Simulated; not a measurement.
# Stack of 2H-WS2 under 2H-WSe2, upper layer turned by 180° in a perpendicular field

Aim: how the stack of 2H-WS2 under 2H-WSe2, upper layer turned by 180° screens a field along its normal, and what the field does to its bands. A positive field points along +c.

Calculated with an electronic-structure code; plane-wave DFT, PBE-D3(BJ), built-in PAW.

### Step 1. The starting structure

The cell holds 6 atoms: 2 S, 2 W and 2 Se. Its edges and angles: a = 3.250 Å, b = 3.250 Å, c = 51.566 Å, α = 90.0°, β = 90.0°, γ = 120.0°. Regions: layer 1: 2H-WS2, 3 atoms (2 S and 1 W); layer 2: 2H-WSe2, 3 atoms (2 Se and 1 W). Vacuum lies along c.

### Step 2. Relaxing the slab

The starting cell is a guess, so the in-plane lattice and the atoms are relaxed first, with the slab cut off from its images along the normal.

File input.yaml:

```yaml
crystal:
  lattice:
    - [3.25, 0.0, 0.0]
    - [-1.625, 2.8145825623, 0.0]
    - [0.0, 0.0, 51.565968168]
  atoms:
    - { symbol: S, position: [0.3333333333, 0.6666666667, 0.4004579131] }
    - { symbol: W, position: [0.0, 0.0, 0.4341586305] }
    - { symbol: S, position: [0.3333333333, 0.6666666667, 0.4678593478] }
    - { symbol: Se, position: [0.0, 0.0, 0.5270068846] }
    - { symbol: W, position: [0.3333333333, 0.6666666667, 0.5632744857] }
    - { symbol: Se, position: [0.0, 0.0, 0.5995420869] }
  periodic: [true, true, false]
kpoints:
  mp_grid: { grid: [12, 12, 1] }
hamiltonian:
  xc: pbe
  dispersion: d3bj
scf:
  occupations: { method: fermi_dirac, width: 0.05 }
  convergence: { dr2_threshold: 1.0e-09 }
relax:
  f_tol: 0.004
  max_steps: 90
  cell: {}
output:
  write_potential: true
  write_density: true
  volumetric_format: npy
```

Run with:

```
$ dft run input.yaml --threads 4 --pin off --max-ram 8192MiB --backend cpu --events-out ev --progress --plain --runs-dir out
```

Numbers of over 12 decimals in the logs are rounded to 6 here.

The program printed:

```text
Warning: relax.cell: scf.convergence.dr2_threshold = 1e-9 eV is looser than the 1.46088670929e-10 eV advised for a relaxation that steers and ends on the stress (1e-10 eV for each atom of the cell: 6, times the square of relax.cell.stress_2d_tol = 0.05 N/m over 20.3 Å (the atoms' height at the walk's start and 5 Å past either face), 2.467e-2 GPa, over a crystal's default 0.05). What an SCF threshold leaves in a stress goes as its square root, and in the free energy as the threshold itself, and one threshold admits the most on a small cell: [figures from the program's tests cut] Set scf.convergence.dr2_threshold to 1.46088670929e-10 eV or tighter. [rest of the remark cut]
Engine: dft, x86_64-unknown-linux-gnu
Pseudopotentials: kind: paw
Pseudopotential: S, paw, valence charge 6, recommended cutoff 420 eV (normal), S.paw
Pseudopotential: W, paw, valence charge 14, recommended cutoff 420 eV (normal), W.paw
Pseudopotential: Se, paw, valence charge 16, recommended cutoff 420 eV (normal), Se.paw
Functional definition: PBE
  parameter kappa = 0.804
  parameter beta = 0.066725
  exchange = pbe_x(kappa = kappa, mu = beta*pi^2/3)
  correlation = pbe_c(beta = beta)
Crystal: 6 atoms, lattice volume = 471.694 Å³
Basis set: ecut = 420 eV, 9425 PW (Γ), exchange–correlation on 48×48×720 points (8 copies of the dense FFT grid, shifted against one another)
Bands: 44, of which v1, the nominal top of the filled ones, is band 36 counted from 1 (35 counted from 0)
Symmetry: 6 space group operations
Space group: P3m1 (ITA 156), of the structure as read, at distance tolerance 7.8e-5 Å
k-points: 19 of 144 (time reversal used)
Non-local potential: S, projectors of the file, l = 0: 2, l = 1: 2, l = 2: 2
Non-local potential: W, projectors of the file, l = 0: 3, l = 1: 2, l = 2: 2, l = 3: 1
Non-local potential: Se, projectors of the file, l = 0: 2, l = 1: 2, l = 2: 3, l = 3: 1
PAW form: soft (Blöchl's): semilocal exchange-correlation on the pseudo side does not see the compensation charge
PAW one-centre angular grid: S, 110 points (default); XC on 64 Gauss nodes
PAW one-centre angular grid: W, 590 points (default); XC on 64 Gauss nodes
PAW one-centre angular grid: Se, 590 points (default); XC on 64 Gauss nodes
Initial density: superposition of atomic densities (neutral atoms: chi_scale 0, normalization atom), corrected by the library's trained network
Initial wavefunctions: pseudopotential atomic-orbital guess
Functional: x = pbe(κ = 0.804, μ = 0.219515), c = pbe(β = 0.066725)
SCF iter   1: F=—  HF=-33517.163207 eV  |F-HF|=—  |Δ(HF+E_count)|=         —  Δρ=2.75e-3  dr2=1.23e-1  ethr=1.77e-3  ⟨swp⟩=14.1  Hψ=4917  notcnv=0
preconditioner: auto → Resta (q_TF=auto, 1.995 Å⁻¹)  ε∞=2.7  [insulator: Δε(μ)=0.935 eV  Ē_g=7.760 eV  σ=0.050 eV  W_gap=1.00  n_scr=32 (ndim 8)  ℏωp=10.3 eV  f_vac=0.729  D(μ)=0.00/eV (n_scr^D=0)  ε∞_Penn≈2.7  vacuum switching on, ρ_ref=4.4e-3 e/Å³]
SCF iter   2: F=—  HF=-33517.187595 eV  |F-HF|=—  |Δ(HF+E_count)|=   2.44e-2  Δρ=2.71e-3  dr2=3.67e-1  ethr=1.71e-4  ⟨swp⟩=4.4  Hψ=1884  notcnv=0  defer=24
SCF iter   3: F=—  HF=-33517.165109 eV  |F-HF|=—  |Δ(HF+E_count)|=   2.25e-2  Δρ=1.16e-3  dr2=1.54e-2  ethr=1.71e-4  ⟨swp⟩=3.2  Hψ=1290  notcnv=0  defer=24
SCF iter   4: F=—  HF=-33517.168148 eV  |F-HF|=—  |Δ(HF+E_count)|=   3.04e-3  Δρ=7.71e-4  dr2=1.33e-2  ethr=2.14e-5  ⟨swp⟩=2.8  Hψ=1396  notcnv=0  defer=24
SCF iter   5: F=—  HF=-33517.167169 eV  |F-HF|=—  |Δ(HF+E_count)|=   9.79e-4  Δρ=1.96e-4  dr2=1.88e-4  ethr=1.84e-5  ⟨swp⟩=2.4  Hψ=1049  notcnv=0  defer=24
SCF iter   6: F=—  HF=-33517.167281 eV  |F-HF|=—  |Δ(HF+E_count)|=   1.12e-4  Δρ=1.19e-4  dr2=2.13e-4  ethr=2.61e-7  ⟨swp⟩=3.5  Hψ=1893  notcnv=0  defer=24
SCF iter   7: F=—  HF=-33517.167283 eV  |F-HF|=—  |Δ(HF+E_count)|=   2.32e-6  Δρ=4.69e-5  dr2=4.38e-5  ethr=2.61e-7  ⟨swp⟩=2.7  Hψ=1142  notcnv=0  defer=24
SCF iter   8: F=—  HF=-33517.167245 eV  |F-HF|=—  |Δ(HF+E_count)|=   3.87e-5  Δρ=1.70e-5  dr2=2.09e-6  ethr=6.08e-8  ⟨swp⟩=2.7  Hψ=1175  notcnv=0  defer=24
SCF iter   9: F=—  HF=-33517.167116 eV  |F-HF|=—  |Δ(HF+E_count)|=   1.28e-4  Δρ=7.50e-6  dr2=6.80e-7  ethr=2.90e-9  ⟨swp⟩=3.8  Hψ=1834  notcnv=0  defer=24
SCF iter  10: F=—  HF=-33517.167117 eV  |F-HF|=—  |Δ(HF+E_count)|=   1.59e-7  Δρ=4.51e-6  dr2=2.78e-7  ethr=9.45e-10  ⟨swp⟩=2.7  Hψ=1204  notcnv=0  defer=24
SCF iter  11: F=—  HF=-33517.167117 eV  |F-HF|=—  |Δ(HF+E_count)|=   4.82e-8  Δρ=1.88e-6  dr2=6.47e-8  ethr=3.85e-10  ⟨swp⟩=2.3  Hψ=1125  notcnv=0  defer=24
SCF iter  12: F=—  HF=-33517.167117 eV  |F-HF|=—  |Δ(HF+E_count)|=   2.71e-8  Δρ=6.13e-7  dr2=7.35e-9  ethr=8.99e-11  ⟨swp⟩=2.8  Hψ=1246  notcnv=0  defer=24
SCF iter  13: F=-33517.167117 eV  HF=-33517.167117 eV  |F-HF|=3.96e-9  |Δ(HF+E_count)|=   4.38e-9  Δρ=2.31e-7  dr2=7.13e-10  ethr=1.39e-12  ⟨swp⟩=11.3  Hψ=7273  notcnv=0
SCF 1 converged in 13 iterations: F = -33517.167117 eV  dr2 = 7.13e-10
  greatest PAW one-centre occupation: 1.000 electrons in one spin orbital (limit 2), on the Se atom at site 3 (counted from 0), in its partial waves of l = 2
relax step   1: F+E_penalty+E_count = -33517.16711667 eV  Δ(F+E_penalty+E_count) = +0.000e0 eV  max|allowed force component| = 2.916e0 eV/Å  Δτ_max = 0.0000 Å  P = -13.348 N/m  Ω = 471.694 Å³  fix = [c, alpha, beta]  reactions: c +0.000 N/m  (13 SCF iters, accepted)
Crystal: 6 atoms, lattice volume = 464.968 Å³
Basis set: ecut = 420 eV, 9257 PW (Γ), exchange–correlation on 48×48×720 points (8 copies of the dense FFT grid, shifted against one another)
Initial density: handed on by an earlier stage of this run
Initial wavefunctions: those handed on with the density
iter 1 solved again at ethr=7.59e-4 eV; its pass at ethr=3.10e-3 eV (dr2=5.46e-1 eV) is discarded
SCF iter   1: F=—  HF=-33518.310293 eV  |F-HF|=—  |Δ(HF+E_count)|=         —  Δρ=8.01e-3  dr2=5.65e-1  ethr=7.59e-4  ⟨swp⟩=2.1  Hψ=5717  notcnv=0
preconditioner: auto → Resta (q_TF=auto, 1.999 Å⁻¹)  ε∞=2.5  [insulator: Δε(μ)=0.855 eV  Ē_g=8.499 eV  σ=0.050 eV  W_gap=1.00  n_scr=32 (ndim 8)  ℏωp=10.3 eV  f_vac=0.739  D(μ)=0.00/eV (n_scr^D=0)  ε∞_Penn≈2.5  vacuum switching on, ρ_ref=5.2e-3 e/Å³]
SCF iter   2: F=—  HF=-33518.259694 eV  |F-HF|=—  |Δ(HF+E_count)|=   5.06e-2  Δρ=4.97e-3  dr2=3.10e-1  ethr=7.59e-4  ⟨swp⟩=3.9  Hψ=1676  notcnv=0
SCF iter   3: F=—  HF=-33518.213343 eV  |F-HF|=—  |Δ(HF+E_count)|=   4.64e-2  Δρ=2.38e-3  dr2=2.28e-2  ethr=4.30e-4  ⟨swp⟩=3.2  Hψ=1504  notcnv=0  defer=36
SCF iter   4: F=—  HF=-33518.211624 eV  |F-HF|=—  |Δ(HF+E_count)|=   1.72e-3  Δρ=8.67e-4  dr2=8.91e-3  ethr=3.16e-5  ⟨swp⟩=3.3  Hψ=1682  notcnv=0  defer=36
[...]
SCF iter   9: F=—  HF=-33518.254893 eV  |F-HF|=—  |Δ(HF+E_count)|=   4.01e-5  Δρ=3.52e-5  dr2=1.84e-5  ethr=4.07e-8  ⟨swp⟩=3.9  Hψ=1954  notcnv=0  defer=29
SCF iter  10: F=—  HF=-33518.254886 eV  |F-HF|=—  |Δ(HF+E_count)|=   6.61e-6  Δρ=9.75e-6  dr2=4.57e-7  ethr=2.56e-8  ⟨swp⟩=2.8  Hψ=1215  notcnv=0  defer=29
SCF iter  11: F=—  HF=-33518.254762 eV  |F-HF|=—  |Δ(HF+E_count)|=   1.24e-4  Δρ=5.31e-6  dr2=5.23e-7  ethr=6.34e-10  ⟨swp⟩=3.9  Hψ=2049  notcnv=0  defer=38
SCF iter  12: F=—  HF=-33518.254762 eV  |F-HF|=—  |Δ(HF+E_count)|=   3.34e-8  Δρ=2.80e-6  dr2=3.32e-7  ethr=6.34e-10  ⟨swp⟩=2.5  Hψ=1526  notcnv=0  defer=38
SCF iter  13: F=—  HF=-33518.254762 eV  |F-HF|=—  |Δ(HF+E_count)|=   1.53e-8  Δρ=1.87e-6  dr2=9.18e-8  ethr=4.61e-10  ⟨swp⟩=3.0  Hψ=1221  notcnv=0  defer=38
SCF iter  14: F=—  HF=-33518.254762 eV  |F-HF|=—  |Δ(HF+E_count)|=   3.92e-9  Δρ=8.82e-7  dr2=9.34e-9  ethr=1.27e-10  ⟨swp⟩=2.9  Hψ=1235  notcnv=0  defer=38
SCF iter  15: F=—  HF=-33518.254762 eV  |F-HF|=—  |Δ(HF+E_count)|=   4.50e-9  Δρ=4.24e-7  dr2=1.40e-9  ethr=1.30e-11  ⟨swp⟩=3.7  Hψ=1667  notcnv=0  defer=38
SCF iter  16: F=-33518.254762 eV  HF=-33518.254762 eV  |F-HF|=1.43e-9  |Δ(HF+E_count)|=   2.07e-9  Δρ=1.28e-7  dr2=1.44e-10  ethr=1.39e-12  ⟨swp⟩=12.8  Hψ=6324  notcnv=0
SCF 3 converged in 16 iterations: F = -33518.254762 eV  dr2 = 1.44e-10
relax step   3: F+E_penalty+E_count = -33518.25476200 eV  Δ(F+E_penalty+E_count) = -4.437e-2 eV  max|allowed force component| = 1.145e-1 eV/Å  Δτ_max = 0.1929 Å  P = +0.281 N/m  Ω = 460.188 Å³  energy of the carried Pulay correction = +4.258e-4 eV  fix = [c, alpha, beta]  reactions: c +0.000 N/m  (16 SCF iters, accepted)
[...]
relax step   4: F+E_penalty+E_count = -33518.25775833 eV  Δ(F+E_penalty+E_count) = -2.996e-3 eV  max|allowed force component| = 2.132e-2 eV/Å  Δτ_max = 0.0307 Å  P = +0.077 N/m  Ω = 461.700 Å³  energy of the carried Pulay correction = +3.692e-4 eV  fix = [c, alpha, beta]  reactions: c +0.000 N/m  (11 SCF iters, accepted)
[...]
relax step   5: F+E_penalty+E_count = -33518.25833410 eV  Δ(F+E_penalty+E_count) = -5.758e-4 eV  max|allowed force component| = 6.783e-3 eV/Å  Δτ_max = 0.0193 Å  P = -0.006 N/m  Ω = 462.127 Å³  energy of the carried Pulay correction = +3.533e-4 eV  fix = [c, alpha, beta]  reactions: c +0.000 N/m  (12 SCF iters, accepted)
[...]
relax step   6: F+E_penalty+E_count = -33518.25837481 eV  Δ(F+E_penalty+E_count) = -4.071e-5 eV  max|allowed force component| = 7.215e-4 eV/Å  Δτ_max = 0.0050 Å  P = -0.006 N/m  Ω = 462.127 Å³  energy of the carried Pulay correction = +3.533e-4 eV  fix = [c, alpha, beta]  reactions: c +0.000 N/m  (10 SCF iters, accepted)
Initial wavefunctions: pseudopotential atomic-orbital guess (no wavefunctions were taken with the density)
iter 1 solved again at ethr=1.36e-7 eV; its pass at ethr=3.10e-3 eV (dr2=9.80e-5 eV) is discarded
SCF iter   1: F=—  HF=-33518.258099 eV  |F-HF|=—  |Δ(HF+E_count)|=         —  Δρ=1.64e-5  dr2=1.80e-7  ethr=1.36e-7  ⟨swp⟩=7.1  Hψ=9484  notcnv=0
preconditioner: auto → Resta (q_TF=auto, 2.001 Å⁻¹)  ε∞=2.5  [insulator: Δε(μ)=0.978 eV  Ē_g=8.572 eV  σ=0.050 eV  W_gap=1.00  n_scr=32 (ndim 8)  ℏωp=10.4 eV  f_vac=0.744  D(μ)=0.00/eV (n_scr^D=0)  ε∞_Penn≈2.5  vacuum switching on, ρ_ref=5.3e-3 e/Å³]
SCF iter   2: F=—  HF=-33518.257969 eV  |F-HF|=—  |Δ(HF+E_count)|=   1.30e-4  Δρ=8.46e-6  dr2=4.67e-8  ethr=2.50e-10  ⟨swp⟩=4.5  Hψ=2456  notcnv=0
SCF iter   3: F=—  HF=-33518.257969 eV  |F-HF|=—  |Δ(HF+E_count)|=   3.05e-8  Δρ=1.08e-6  dr2=1.34e-8  ethr=6.49e-11  ⟨swp⟩=2.9  Hψ=1633  notcnv=0
SCF iter   4: F=—  HF=-33518.257969 eV  |F-HF|=—  |Δ(HF+E_count)|=  3.27e-10  Δρ=6.47e-7  dr2=1.14e-8  ethr=1.86e-11  ⟨swp⟩=3.2  Hψ=1474  notcnv=0
SCF iter   5: F=—  HF=-33518.257969 eV  |F-HF|=—  |Δ(HF+E_count)|=   1.21e-9  Δρ=3.13e-7  dr2=1.84e-9  ethr=1.59e-11  ⟨swp⟩=1.8  Hψ=1059  notcnv=0
SCF iter   6: F=-33518.257969 eV  HF=-33518.257969 eV  |F-HF|=2.98e-10  |Δ(HF+E_count)|=  6.48e-10  Δρ=1.23e-7  dr2=3.44e-10  ethr=1.39e-12  ⟨swp⟩=16.7  Hψ=6879  notcnv=0
SCF 7 converged in 6 iterations: F = -33518.257969 eV  dr2 = 3.44e-10
relax step   7: F+E_penalty+E_count = -33518.25796910 eV  Δ(F+E_penalty+E_count) = +4.057e-4 eV  max|allowed force component| = 8.015e-4 eV/Å  Δτ_max = 0.0000 Å  P = -0.001 N/m  Ω = 462.127 Å³  fix = [c, alpha, beta]  reactions: c +0.000 N/m  stress off target by 7.42e-4 N/m on what of the cell is left free  SCF on the basis re-selected at this cell (its energy is not comparable with the rows above)  (6 SCF iters)
basis re-selected at this cell: Δ(F+E_penalty+E_count) = +4.057e-4 eV, ΔP = +0.005 N/m vs the last step (what re-selecting the basis moved, of the pressure what is left beyond the Pulay correction that the steps carried, after the strain that the cell walked since its last selection, with what the two solves' SCF thresholds leave and, on support functions, any second-order correction that the steps lacked; it is no m [...]
SCF converged after 6 iterations
Free energy (F): -33518.257969 eV
Harris-Foulkes:  -33518.257969 eV  (|F-HF|=2.98e-10)
Internal energy: -33518.257967 eV  (E = F + TS)
E sigma→0 (E₀):  -33518.257968 eV
Entropy (-TS):   -0.000002 eV (-0.000 meV/atom)
Fermi energy:    -4.545025 eV
--- Per-component energies (eV) ---
  E_band       = -2278.000879
  E_kinetic    = 1356.151013
  E_local      = -483841.163306  (includes V_loc(G=0)·N_el)
  E_nonlocal   = -1132.679801
  E_hartree    = 241007.267980
  E_xc         = -938.852155
  E_vxc        = -852.027595  (∫ρ·V_xc dr)
  E_paw        = -22148.548490  (= ΣΔE_a)
  E_vpaw       = 177.185995  (= ΣTr[D̂ρ^β])
  E_aug_tail   = -0.001320  (compensation charges beyond the density's cutoff)
  E_ewald      = 232181.891602
  E_disp       = -2.323491  (pairwise vdW)
  E_smearing   = -0.000002  (= −TS)
  E_closure    = -0.000000  (closes the sum)
  Σ components = -33518.257969   (vs F -33518.257969, Δ=0.00e0)
--- Forces (eV/Å), atoms counted from 1 ---
  atom   1  S      0.00000000     0.00000000     0.00045533
  atom   2  W      0.00000000    -0.00000000    -0.00011090
  atom   3  S      0.00000000     0.00000000     0.00080058
  atom   4  Se     0.00000000    -0.00000000    -0.00032304
  atom   5  W      0.00000000     0.00000000    -0.00044646
  atom   6  Se     0.00000000    -0.00000000    -0.00038077
  max |Σ_I F_I| component: 5.26e-6 eV/Å
--- 2D stress c σ (N/m, compression-positive) ---
       -0.000742       0.000000       0.000000
        0.000000      -0.000742       0.000000
        0.000000       0.000000       0.000000
  P = ½ c Tr σ = -0.0007 N/m
--- Band table (eV; the first three rows and the last of 19) ---
  k-point 0: bands = [... 32 lower, -5.9976, -5.9976, -5.8500, -5.1081, -2.9251, -2.9251, -2.7345, -2.7345, ... 4 higher]
  k-point 1: bands = [... 32 lower, -6.1919, -6.0585, -5.8519, -5.2548, -3.0060, -2.9201, -2.8389, -2.7136, ... 4 higher]
  k-point 2: bands = [... 32 lower, -6.6423, -6.3375, -6.0063, -5.6896, -3.2830, -3.0581, -3.0176, -2.7636, ... 4 higher]
  k-point 18: bands = [... 32 lower, -7.9157, -7.5716, -5.7541, -5.0394, -4.0610, -3.0602, -2.7231, -2.0435, ... 4 higher]
  the weakly bound empty levels are not read free of the cell's end (no_gap_told)
--- Relaxed structure (6 steps of the walk, 6 accepted, 1 SCFs on fresh bases) ---
  F+E_penalty+E_count = -33518.25796910 eV   max|allowed force component| = 8.015e-4 eV/Å   (the final SCF, on the basis selected at the relaxed cell)
  cell:  # Å, volume = 462.1269 Å³
    - [3.216872, 0.0, 0]
    - [-1.608436, 2.785892, 0]
    - [0, 0, 51.565968168]
  atoms:
    - { symbol: S, position: [0.333333, 0.666667, 0.407979] }
    - { symbol: W, position: [0, -3.700743415524894e-17, 0.438142] }
    - { symbol: S, position: [0.333333, 0.666667, 0.468280] }
    - { symbol: Se, position: [0, -3.700743415524894e-17, 0.526146] }
    - { symbol: W, position: [0.333333, 0.666667, 0.559294] }
    - { symbol: Se, position: [0, -3.700743415524894e-17, 0.592458] }
```

It took 2.6 min on 4 threads of Intel Xeon at 2.50GHz (Skylake/Cascade Lake), shared host; peak memory 1 GiB; 9.9 min of CPU time.

Relaxation path:

```csv
step,energy less that of the first step (eV),largest force component (eV/Å),volume (Å³)
1,0.0000,2.9163,471.69
2,-1.0433,0.5022,464.97
3,-1.0876,0.1145,460.19
4,-1.0906,0.0213,461.70
5,-1.0912,0.0068,462.13
6,-1.0913,0.0007,462.13
7*,-1.0909,0.0008,462.13
```

Relaxation steps marked * repeat the geometry before them on a plane-wave basis chosen anew for their cell, so energy and pressure can jump there.

Forces are held to the 6 operations that the run works with; a distortion that breaks them can't arise in this run.

```csv
cell as run,before,after,change
a (Å),3.250,3.217,-1.0 %
b (Å),3.250,3.217,-1.0 %
```

The atoms that moved most (Å, along periodic axes as changes of fractional coordinates times the final cell, across vacuum about the mean position):

```csv
atom,dx,dy,dz,length
S1,0.000,0.000,0.388,0.388
Se6,0.000,0.000,-0.365,0.365
W2,0.000,0.000,0.205,0.205
W5,0.000,0.000,-0.205,0.205
Se4,0.000,0.000,-0.044,0.044
S3,0.000,0.000,0.022,0.022
```

Final coordinates:

```xyz
6
Lattice="3.2169 0.0000 0.0000 -1.6084 2.7859 0.0000 0.0000 0.0000 51.5660" Properties=species:S:1:pos:R:3
S     0.0000    1.8573   21.0378
W     0.0000    0.0000   22.5932
S     0.0000    1.8573   24.1473
Se    0.0000    0.0000   27.1312
W     0.0000    1.8573   28.8405
Se    0.0000    0.0000   30.5507
```

The lattice constant a goes from 3.250 to 3.217 Å.

[end of part 1 of 3]

[Logs are printed without paths, hosts, clocks, repeated set-up lines and the standing remarks that a program may print on its own settings, such as how far it seeks lower states.]

[Hosts, paths, dates, database ids (printed as entryN), source tags and the programs' standing remarks are cut or masked in the printed files.]

[Maps of the electrostatic potential energy from the program leave out the sawtooth potential of an applied field or a dipole correction, so their vacuum need not be flat; planar profiles and work functions include it.]
